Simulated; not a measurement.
# SnS2 monolayer (1T): modes against uniaxial strain along a, the zigzag direction, with the width clamped

Aim: how do the optical modes of SnS2 monolayer (1T) shift and split under this strain?

Main program and level: unnamed code; DFT PBE, scalar-relativistic, plane waves, PAW; PAW set soft_1.

### Step 1. The structure

The cell holds 3 atoms: 1 Sn and 2 S. Cell: a = 3.670 Å, b = 3.670 Å, c = 29.504 Å, α = 90.0°, β = 90.0°, γ = 120.0°. Vacuum lies along c. The height across the vacuum is the one that the program set for its solve, not the one typed.

### Step 2. A rough relaxation first

The start is far from rest, so a relaxation with loose tolerances brings it close first. The program lengthens the typed cell of 20.0 Å along the normal to 29.5 Å, as its cut-off of the electrostatics needs, and moves no atom.

The input, input.yaml:

```yaml
crystal:
  lattice:
    - [3.67, 0.0, 0.0]
    - [-1.835, 3.17831, 0.0]
    - [0.0, 0.0, 20.0]
  atoms:
    - { symbol: Sn, position: [0.0, 0.0, 0.5] }
    - { symbol: S, position: [0.333333, 0.666667, 0.5713] }
    - { symbol: S, position: [0.666667, 0.333333, 0.4287] }
  periodic: [true, true, false]
kpoints:
  mp_grid: { grid: [6, 6, 1] }
hamiltonian:
  xc: pbe
  pseudopotentials: { kind: paw, paw: { folder: soft_1 } }
scf:
  occupations: { method: gaussian, width: 0.1 }
output:
  forces: true
  stress: true
  eigenvalues: true
relax:
  adjacent_minimum: "off"
  f_tol: 0.05
  max_steps: 80
  cell: { stress_2d_tol: 0.02 }
```

Launch:

```console
> dft run input.yaml --threads 4 --pin off --max-ram 16384MiB --backend cpu --events-out ev --progress --plain --runs-dir out
```

Numbers of over 12 decimals in the logs are rounded to 6 here.

The log of the run:

```text
[...]
F+E_penalty+E_count = -7829.55016271 eV   max|allowed force component| = 7.525e-5 eV/Å   (the final SCF, on the basis selected at the relaxed cell)
  cell:  # Å, volume = 350.3394 Å³
    - [3.702872, 0.0, 0]
    - [-1.851436, 3.206782, 0]
    - [0, 0, 29.504]
  atoms:
    - { symbol: Sn, position: [0, 0, 0.338937] }
    - { symbol: S, position: [0.333333, 0.666667, 0.389013] }
    - { symbol: S, position: [0.666667, 0.333333, 0.288861] }
[key lines of the parts left out:]
SCF converged after 7 iterations
Free energy (F): -7829.550163 eV
Fermi energy:    -6.040690 eV
P = ½ c Tr σ = 0.0072 N/m
```

It took 5.2 s on 4 threads of Arm Neoverse V2, shared host; peak memory 0.55 GiB.

Step by step:

```
step  energy less that of the first step (eV)  largest force component (eV/Å)  volume (Å³)
   1                                   0.0000                          0.6907       344.15
   2                                   0.0061                          0.6919       343.68
   3                                  -0.0475                          0.0273       348.68
   4                                  -0.0479                          0.0041       349.83
   5                                  -0.0480                          0.0001       350.34
  6*                                  -0.0481                          0.0001       350.34
```

Relaxation steps marked * repeat the geometry before them on a plane-wave basis chosen anew for their cell, so energy and pressure can jump there. Relaxation step 2 was tried and not accepted.

The run keeps the 12 symmetry operations that it works with, so distortions that break them were not tested.

| cell as run | before | after | change |
| --- | --- | --- | --- |
| a (Å) | 3.670 | 3.703 | +0.9 % |
| b (Å) | 3.670 | 3.703 | +0.9 % |

The atoms that moved most (Å, along periodic axes as changes of fractional coordinates times the final cell, across vacuum about the mean position):

```
atom     dx     dy      dz  length
  S3  0.000  0.000  -0.051   0.051
  S2  0.000  0.000   0.051   0.051
```

Final coordinates:

```xyz
3
Lattice="3.7029 0.0000 0.0000 -1.8514 3.2068 0.0000 0.0000 0.0000 29.5040" Properties=species:S:1:pos:R:3
Sn    0.0000    0.0000   10.0000
S     0.0000    2.1379   11.4774
S     1.8514    1.0689    8.5226
```

This step gave:

```
gap on the k-mesh : 1.574 eV
area per atom     : 3.958 Å²
```

The relaxation ends with a largest force component of 7.5e-5 eV/Å.

### Step 3. Bringing the structure to rest

Harmonic phonons are second derivatives at a point where the forces vanish, and they are wanted at zero stress, so atoms and cell are relaxed first.

The input, input.yaml:

```yaml
crystal:
  lattice:
    - [3.7028723551, 0.0, 0.0]
    - [-1.8514361776, 3.2067815265, 0.0]
    - [0.0, 0.0, 29.504]
  atoms:
    - { symbol: Sn, position: [0.0, 0.0, 0.3389370933] }
    - { symbol: S, position: [0.3333333333, 0.6666666667, 0.3890131407] }
    - { symbol: S, position: [0.6666666667, 0.3333333333, 0.2888610458] }
  periodic: [true, true, false]
kpoints:
  mp_grid: { grid: [9, 9, 1] }
hamiltonian:
  xc: pbe
  pseudopotentials: { kind: paw, paw: { folder: soft_1 } }
scf:
  occupations: { method: gaussian, width: 0.02 }
output:
  forces: true
  stress: true
  eigenvalues: true
  write_density: true
  write_potential: true
  elf: true
  volumetric_format: npy
relax:
  adjacent_minimum: "off"
  f_tol: 0.005
  max_steps: 80
  cell: { stress_2d_tol: 0.02 }
```

The log of the run:

```text
[...]
Crystal: 3 atoms, lattice volume = 350.339 Å³
Basis set: ecut = 420 eV, 6843 PW (Γ), exchange–correlation on 50×50×400 points (8 copies of the dense FFT grid, shifted against one another)
Bands: 17, of which v1, the nominal top of the filled ones, is band 13 counted from 1 (12 counted from 0)
Symmetry: 12 space group operations
[...]
k-points: 12 of 81
[...]
SCF iter   1: F=—  HF=-7830.083157 eV  |F-HF|=—  |Δ(HF+E_count)|=         —  Δρ=1.81e-2  dr2=1.88e0  ethr=3.10e-3  ⟨swp⟩=16.8  Hψ=2223  notcnv=0
[...]
SCF iter  10: F=-7829.555455 eV  HF=-7829.555455 eV  |F-HF|=3.55e-11  |Δ(HF+E_count)|=  2.36e-11  Δρ=5.10e-8  dr2=8.56e-12  ethr=2.81e-12  ⟨swp⟩=9.2  Hψ=1642  notcnv=0
SCF 1 converged in 10 iterations: F = -7829.555455 eV  dr2 = 8.56e-12
[...]
relax step   1: F+E_penalty+E_count = -7829.55545523 eV  Δ(F+E_penalty+E_count) = +0.000e0 eV  max|allowed force component| = 4.818e-3 eV/Å  Δτ_max = 0.0000 Å  P = -0.025 N/m  Ω = 350.339 Å³  fix = [c, alpha, beta]  reactions: c -0.000 N/m  (10 SCF iters, dr2 threshold 1.00e-7 eV, accepted)
Crystal: 3 atoms, lattice volume = 350.009 Å³
Basis set: ecut = 420 eV, 6831 PW (Γ), exchange–correlation on 50×50×400 points (8 copies of the dense FFT grid, shifted against one another)
[...]
SCF iter   6: F=-7829.555460 eV  HF=-7829.555460 eV  |F-HF|=6.66e-10  |Δ(HF+E_count)|=   1.61e-9  Δρ=3.66e-7  dr2=7.75e-10  ethr=3.66e-12  ⟨swp⟩=13.2  Hψ=2031  notcnv=0
SCF 2 converged in 6 iterations: F = -7829.555460 eV  dr2 = 7.75e-10
relax step   2: F+E_penalty+E_count = -7829.55545957 eV  Δ(F+E_penalty+E_count) = -4.344e-6 eV  max|allowed force component| = 1.121e-2 eV/Å  Δτ_max = 0.0022 Å  P = -0.012 N/m  Ω = 350.009 Å³  energy of the carried Pulay correction = +5.035e-6 eV  fix = [c, alpha, beta]  (6 SCF iters, dr2 threshold 9.51e-10 eV, rejected (line search))
Crystal: 3 atoms, lattice volume = 350.155 Å³
[...]
SCF iter   8: F=-7829.555469 eV  HF=-7829.555469 eV  |F-HF|=1.91e-11  |Δ(HF+E_count)|=  1.64e-11  Δρ=1.33e-8  dr2=7.07e-13  ethr=1.00e-12  ⟨swp⟩=10.3  Hψ=1425  notcnv=0
SCF 3 converged in 8 iterations: F = -7829.555469 eV  dr2 = 7.07e-13
relax step   3: F+E_penalty+E_count = -7829.55546891 eV  Δ(F+E_penalty+E_count) = -1.369e-5 eV  max|allowed force component| = 9.596e-4 eV/Å  Δτ_max = 0.0009 Å  P = -0.013 N/m  Ω = 350.155 Å³  energy of the carried Pulay correction = +2.817e-6 eV  fix = [c, alpha, beta]  reactions: c -0.000 N/m  (8 SCF iters, accepted)
[...]
SCF iter  12: F=-7829.555467 eV  HF=-7829.555467 eV  |F-HF|=2.00e-11  |Δ(HF+E_count)|=  1.36e-11  Δρ=8.44e-9  dr2=3.24e-13  ethr=1.00e-12  ⟨swp⟩=10.1  Hψ=1345  notcnv=0
SCF 4 converged in 12 iterations: F = -7829.555467 eV  dr2 = 3.24e-13
relax step   4: F+E_penalty+E_count = -7829.55546652 eV  Δ(F+E_penalty+E_count) = +2.396e-6 eV  max|allowed force component| = 9.593e-4 eV/Å  Δτ_max = 0.0000 Å  P = -0.013 N/m  Ω = 350.155 Å³  fix = [c, alpha, beta]  reactions: c -0.000 N/m  stress off target by 1.25e-2 N/m on what of the cell is left free  SCF on the basis re-selected at this cell (its energy is not comparable with the rows above)  (12 SCF iters)
basis re-selected at this cell: Δ(F+E_penalty+E_count) = +2.396e-6 eV, ΔP = -0.000 N/m vs the last step (what re-selecting the basis moved, of the pressure what is left beyond the Pulay correction that the steps carried, after the strain that the cell walked since its last selection, with what the two solves' SCF thresholds leave and, on support functions, any second-order correction that the steps lacked; it is no m [...]
SCF converged after 12 iterations
Free energy (F): -7829.555467 eV
[...]
Internal energy: -7829.555467 eV  (E = F + TS)
E sigma→0 (E₀):  -7829.555467 eV
Fermi energy:    -6.018413 eV
[...]
--- Forces (eV/Å), atoms counted from 1 ---
  atom   1  Sn     0.00000000    -0.00000000     0.00000000
  atom   2  S      0.00000000    -0.00000000    -0.00095934
  atom   3  S     -0.00000000     0.00000000     0.00095934
  max |Σ_I F_I| component: 5.55e-17 eV/Å
--- 2D stress c σ (N/m, compression-positive) ---
       -0.012541      -0.000000       0.000000
       -0.000000      -0.012541       0.000000
        0.000000       0.000000      -0.000000
  P = ½ c Tr σ = -0.0125 N/m
--- Band table (eV; the first three rows and the last of 12) ---
  k-point 0: bands = [... 9 lower, -7.2990, -7.2990, -6.9308, -6.9308, -4.5174, -3.0352, -1.4274, -1.4274]
  k-point 1: bands = [... 9 lower, -7.6520, -7.5086, -7.4056, -6.8368, -4.0848, -2.4482, -1.5502, -1.1432]
  k-point 2: bands = [... 9 lower, -8.2687, -8.2180, -7.3809, -6.8616, -4.1434, -2.0168, -0.7632, -0.5833]
  k-point 11: bands = [... 9 lower, -10.2494, -9.8312, -7.3932, -7.3932, -4.1725, -0.6422, -0.6422, 0.6391]
--- Relaxed structure (3 steps of the walk, 2 accepted, 1 SCFs on fresh bases) ---
[...]
cell:  # Å, volume = 350.1545 Å³
    - [3.701895, 2.8859869684007077e-11, 0]
    - [-1.850948, 3.205935, 0]
    - [0, 0, 29.504]
  atoms:
    - { symbol: Sn, position: [0, 0, 0.338937] }
    - { symbol: S, position: [0.333333, 0.666667, 0.389044] }
    - { symbol: S, position: [0.666667, 0.333333, 0.288831] }
```

Wall time 6.3 s (4 threads); peak memory 0.61 GiB; 23 s of CPU time.

Little changed from the start: no atom moved by 0.005 Å and no cell edge by 0.1 %.

Numbers from this step:

```
gap on the k-mesh : 1.637 eV
area per atom     : 3.956 Å²
```

Electrostatic potential energy in the ac plane at fractional y = 0.000, with atoms of Sn within 0.2 Å of it. With pseudopotentials it is smooth inside the atoms' cores, unlike the true potential.

Ten even steps from '_' (-13 eV) to '@' (0 eV), each cell a mean:
```
@@@@@@@@@@@@@@@@@@@@@@@@@@@@
@@@@@@@@@@@@@@@@@@@@@@@@@@@@
@@@@@@@@@@@@@@@@@@@@@@@@@@@@
@@@@@@@@@@@@@@@@@@@@@@@@@@@@
@@@@@@@@@@@@@@@@@@@@@@@@@@@@
@@@@@@@@@@@@@@@@@@@@@@@@@@@@
@@@@@@@@@@@@@@@@@@@@@@@@@@@@
@@@@@@@@@@@@@@@@@@@@@@@@@@@@
@@@@@@@@@@@@@@@@@@@@@@@@@@@@
@@@@@@@@@@@@@@@@@@@@@@@@@@@@
@@@@@@@@@@@@@@@@@@@@@@@@@@@@
@@@@@@@@@@@@@@@@@@@@@@@@@@@@
@@@@@@@@@@@@@@@@@@@@@@@@@@@@
@@@@@@@@@@@@@@@@@@@@@@@@@@@@
++++****##**++++++**##****++
++--____..==******==..____--
......::==++++++++++--::....
%%%%%%%%%%####**####%%%%%%%%
@@@@@@@@@@@@@@@@@@@@@@@@@@@@
@@@@@@@@@@@@@@@@@@@@@@@@@@@@
@@@@@@@@@@@@@@@@@@@@@@@@@@@@
@@@@@@@@@@@@@@@@@@@@@@@@@@@@
@@@@@@@@@@@@@@@@@@@@@@@@@@@@
@@@@@@@@@@@@@@@@@@@@@@@@@@@@
```
Columns run along a (3.7 Å; values clipped at the 3rd and 97th percentile), rows up along c (29.5 Å). Atoms in or near the plane, at fractional coordinates: Sn at (0.00, 0.34).

ELF in the ac plane at fractional y = 0.000, with atoms of Sn within 0.2 Å of it. It is the smooth field of the valence electrons, not physical close to the nuclei.

Values, 24 rows by 14 columns, each cell a mean:
```
0.00 0.00 0.00 0.00 0.00 0.00 0.00 0.00 0.00 0.00 0.00 0.00 0.00 0.00
0.00 0.00 0.00 0.00 0.00 0.00 0.00 0.00 0.00 0.00 0.00 0.00 0.00 0.00
0.00 0.00 0.00 0.00 0.00 0.00 0.00 0.00 0.00 0.00 0.00 0.00 0.00 0.00
0.00 0.00 0.00 0.00 0.00 0.00 0.00 0.00 0.00 0.00 0.00 0.00 0.00 0.00
0.00 0.00 0.00 0.00 0.00 0.00 0.00 0.00 0.00 0.00 0.00 0.00 0.00 0.00
0.00 0.00 0.00 0.00 0.00 0.00 0.00 0.00 0.00 0.00 0.00 0.00 0.00 0.00
0.00 0.00 0.00 0.00 0.00 0.00 0.00 0.00 0.00 0.00 0.00 0.00 0.00 0.00
0.00 0.00 0.00 0.00 0.00 0.00 0.00 0.00 0.00 0.00 0.00 0.00 0.00 0.00
0.00 0.00 0.00 0.00 0.00 0.00 0.00 0.00 0.00 0.00 0.00 0.00 0.00 0.00
0.00 0.00 0.00 0.00 0.00 0.00 0.00 0.00 0.00 0.00 0.00 0.00 0.00 0.00
0.00 0.00 0.00 0.00 0.00 0.00 0.00 0.00 0.00 0.00 0.00 0.00 0.00 0.00
0.00 0.00 0.00 0.00 0.00 0.00 0.00 0.00 0.00 0.00 0.00 0.00 0.00 0.00
0.00 0.00 0.00 0.00 0.01 0.02 0.03 0.03 0.03 0.02 0.01 0.00 0.00 0.00
0.01 0.01 0.03 0.09 0.21 0.35 0.44 0.47 0.42 0.31 0.18 0.06 0.02 0.01
0.12 0.13 0.18 0.33 0.52 0.66 0.72 0.73 0.71 0.63 0.48 0.27 0.16 0.13
0.07 0.09 0.15 0.25 0.29 0.32 0.30 0.29 0.31 0.31 0.28 0.23 0.13 0.08
0.15 0.17 0.22 0.31 0.42 0.51 0.54 0.54 0.53 0.49 0.39 0.28 0.21 0.16
0.04 0.05 0.09 0.24 0.44 0.61 0.69 0.71 0.67 0.57 0.39 0.18 0.08 0.04
0.00 0.00 0.01 0.03 0.07 0.14 0.20 0.21 0.18 0.12 0.06 0.02 0.01 0.00
0.00 0.00 0.00 0.00 0.00 0.00 0.00 0.01 0.00 0.00 0.00 0.00 0.00 0.00
0.00 0.00 0.00 0.00 0.00 0.00 0.00 0.00 0.00 0.00 0.00 0.00 0.00 0.00
0.00 0.00 0.00 0.00 0.00 0.00 0.00 0.00 0.00 0.00 0.00 0.00 0.00 0.00
0.00 0.00 0.00 0.00 0.00 0.00 0.00 0.00 0.00 0.00 0.00 0.00 0.00 0.00
0.00 0.00 0.00 0.00 0.00 0.00 0.00 0.00 0.00 0.00 0.00 0.00 0.00 0.00
```
Columns run along a (3.7 Å), rows up along c (29.5 Å). Atoms in or near the plane, at fractional coordinates: Sn at (0.00, 0.34).

Valence density in the ac plane at fractional y = 0.000, with atoms of Sn within 0.2 Å of it. It is the smooth field of the valence electrons, not physical close to the nuclei.

Ten steps, logarithmic in the rise over the least value, from '_' (0.00 × 1e0 e/Å³) to '@' (7.23 × 1e0 e/Å³), each cell a mean:
```
____________________________
____________________________
____________________________
____________________________
____________________________
____________________________
____________________________
____________________________
____________________________
____________________________
____________________________
____________________________
____________________________
____________......__________
::::::::::----------::::::::
@@@@##++--::::::::----**%%@@
####++----------------==**##
____......::::::::::......__
____________________________
____________________________
____________________________
____________________________
____________________________
____________________________
```
Columns run along a (3.7 Å), rows up along c (29.5 Å). Atoms in or near the plane, at fractional coordinates: Sn at (0.00, 0.34).

### Step 4. Tight relaxation

Phonons need small forces and stress, so the relaxation is finished with tight tolerances on 9×9×1 k points.

input.yaml, the sections that differ from step 3:

```yaml
crystal:
  lattice:
    - [3.7018951047, 0.0, 0.0]
    - [-1.8509475524, 3.2059352028, 0.0]
    - [0.0, 0.0, 29.504]
  atoms:
    - { symbol: Sn, position: [0.0, 0.0, 0.3389370933] }
    - { symbol: S, position: [0.3333333333, 0.6666666667, 0.3890436592] }
    - { symbol: S, position: [0.6666666667, 0.3333333333, 0.2888305273] }
  periodic: [true, true, false]
scf:
  occupations: { method: fixed }
relax:
  adjacent_minimum: "off"
  f_tol: 0.001
  max_steps: 60
  cell: { stress_2d_tol: 0.002 }
# kpoints, hamiltonian, output: as in step 3
```

The log of the run:

```text
[...]
Crystal: 3 atoms, lattice volume = 350.155 Å³
Basis set: ecut = 420 eV, 6831 PW (Γ), exchange–correlation on 50×50×400 points (8 copies of the dense FFT grid, shifted against one another)
Bands: 17, of which v1, the nominal top of the filled ones, is band 13 counted from 1 (12 counted from 0)
Symmetry: 12 space group operations
[...]
k-points: 12 of 81
[...]
--- Relaxed structure (2 steps of the walk, 2 accepted, 1 SCFs on fresh bases) ---
[...]
cell:  # Å, volume = 350.0752 Å³
    - [3.701476, 2.886435837647989e-11, 0]
    - [-1.850738, 3.205572, 0]
    - [0, 0, 29.504]
  atoms:
    - { symbol: Sn, position: [0, 0, 0.338937] }
    - { symbol: S, position: [0.333333, 0.666667, 0.389045] }
    - { symbol: S, position: [0.666667, 0.333333, 0.288829] }
[key lines of the parts left out:]
SCF converged after 8 iterations
Free energy (F): -7829.555467 eV
Fermi energy:    -6.836090 eV
P = ½ c Tr σ = -0.0009 N/m
```

Wall time 4.7 s (4 threads); peak memory 0.6 GiB.

Little changed from the start: no atom moved by 0.005 Å and no cell edge by 0.1 %.

This step gave:

| Property | Result |
| --- | --- |
| area per atom | 3.955 Å² |

ELF in the ac plane at fractional y = 0.000, with atoms of Sn within 0.2 Å of it. It is the smooth field of the valence electrons, not physical close to the nuclei.

Ten even steps from '_' (0.00) to '@' (0.73), each cell a mean:
```
____________________________
____________________________
____________________________
____________________________
____________________________
____________________________
____________________________
____________________________
____________________________
____________________________
____________________________
____________________________
____________________________
______..::==****++==::______
....::==##@@@@@@@@%%**--::..
__..::----====--====----....
::::--==++**######**++--::::
____..--++%%@@@@@@##++::..__
__________..::::::..________
____________________________
____________________________
____________________________
____________________________
____________________________
```
Columns run along a (3.7 Å), rows up along c (29.5 Å). Atoms in or near the plane, at fractional coordinates: Sn at (0.00, 0.34).

Electrostatic potential energy in the ac plane at fractional y = 0.000, with atoms of Sn within 0.2 Å of it. With pseudopotentials it is smooth inside the atoms' cores, unlike the true potential.

Values in eV, 24 rows by 14 columns, each cell a mean:
```
  0   0   0   0   0   0   0   0   0   0   0   0   0   0
  0   0   0   0   0   0   0   0   0   0   0   0   0   0
  0   0   0   0   0   0   0   0   0   0   0   0   0   0
  0   0   0   0   0   0   0   0   0   0   0   0   0   0
  0   0   0   0   0   0   0   0   0   0   0   0   0   0
  0   0   0   0   0   0   0   0   0   0   0   0   0   0
  0   0   0   0   0   0   0   0   0   0   0   0   0   0
  0   0   0   0   0   0   0   0   0   0   0   0   0   0
  0   0   0   0   0   0   0   0   0   0   0   0   0   0
  0   0   0   0   0   0   0   0   0   0   0   0   0   0
  0   0   0   0   0   0   0   0   0   0   0   0   0   0
  0   0   0   0   0   0   0   0   0   0   0   0   0   0
  0   0   0   0   0   0   0   0   0   0   0   0   0   0
  0   0   0  -1  -1  -1  -1  -1  -1  -1  -1   0   0   0
 -6  -5  -5  -4  -4  -5  -6  -6  -6  -4  -4  -4  -5  -6
 -6  -9 -13 -13 -11  -7  -5  -4  -5  -8 -11 -13 -12  -8
-11 -11 -11 -10  -8  -6  -6  -6  -6  -6  -8 -10 -11 -11
 -2  -2  -2  -2  -2  -3  -4  -4  -4  -3  -2  -2  -2  -2
  0   0   0   0   0   0   0   0   0   0   0   0   0   0
  0   0   0   0   0   0   0   0   0   0   0   0   0   0
  0   0   0   0   0   0   0   0   0   0   0   0   0   0
  0   0   0   0   0   0   0   0   0   0   0   0   0   0
  0   0   0   0   0   0   0   0   0   0   0   0   0   0
  0   0   0   0   0   0   0   0   0   0   0   0   0   0
```
Columns run along a (3.7 Å; values clipped at the 3rd and 97th percentile), rows up along c (29.5 Å). Atoms in or near the plane, at fractional coordinates: Sn at (0.00, 0.34).

Valence density in the ac plane at fractional y = 0.000, with atoms of Sn within 0.2 Å of it. It is the smooth field of the valence electrons, not physical close to the nuclei.

Ten steps, logarithmic in the rise over the least value, from '0' (0.00 × 1e0 e/Å³) to '9' (7.23 × 1e0 e/Å³), each cell a mean:
```
00000000000000
00000000000000
00000000000000
00000000000000
00000000000000
00000000000000
00000000000000
00000000000000
00000000000000
00000000000000
00000000000000
00000000000000
00000000000000
00000011100000
22222333332222
99753222233689
77533333333467
00111222221110
00000000000000
00000000000000
00000000000000
00000000000000
00000000000000
00000000000000
```
Columns run along a (3.7 Å), rows up along c (29.5 Å). Atoms in or near the plane, at fractional coordinates: Sn at (0.00, 0.34).

The largest force component left is 0.13 meV/Å, within the tolerances set.

[end of part 1 of 3]

[Logs are printed without paths, hosts, clocks, repeated set-up lines and the standing remarks that a program may print on its own settings, such as how far it seeks lower states.]

[Hosts, paths, dates, database ids (printed as entryN), source tags and the programs' standing remarks are cut or masked in the printed files.]
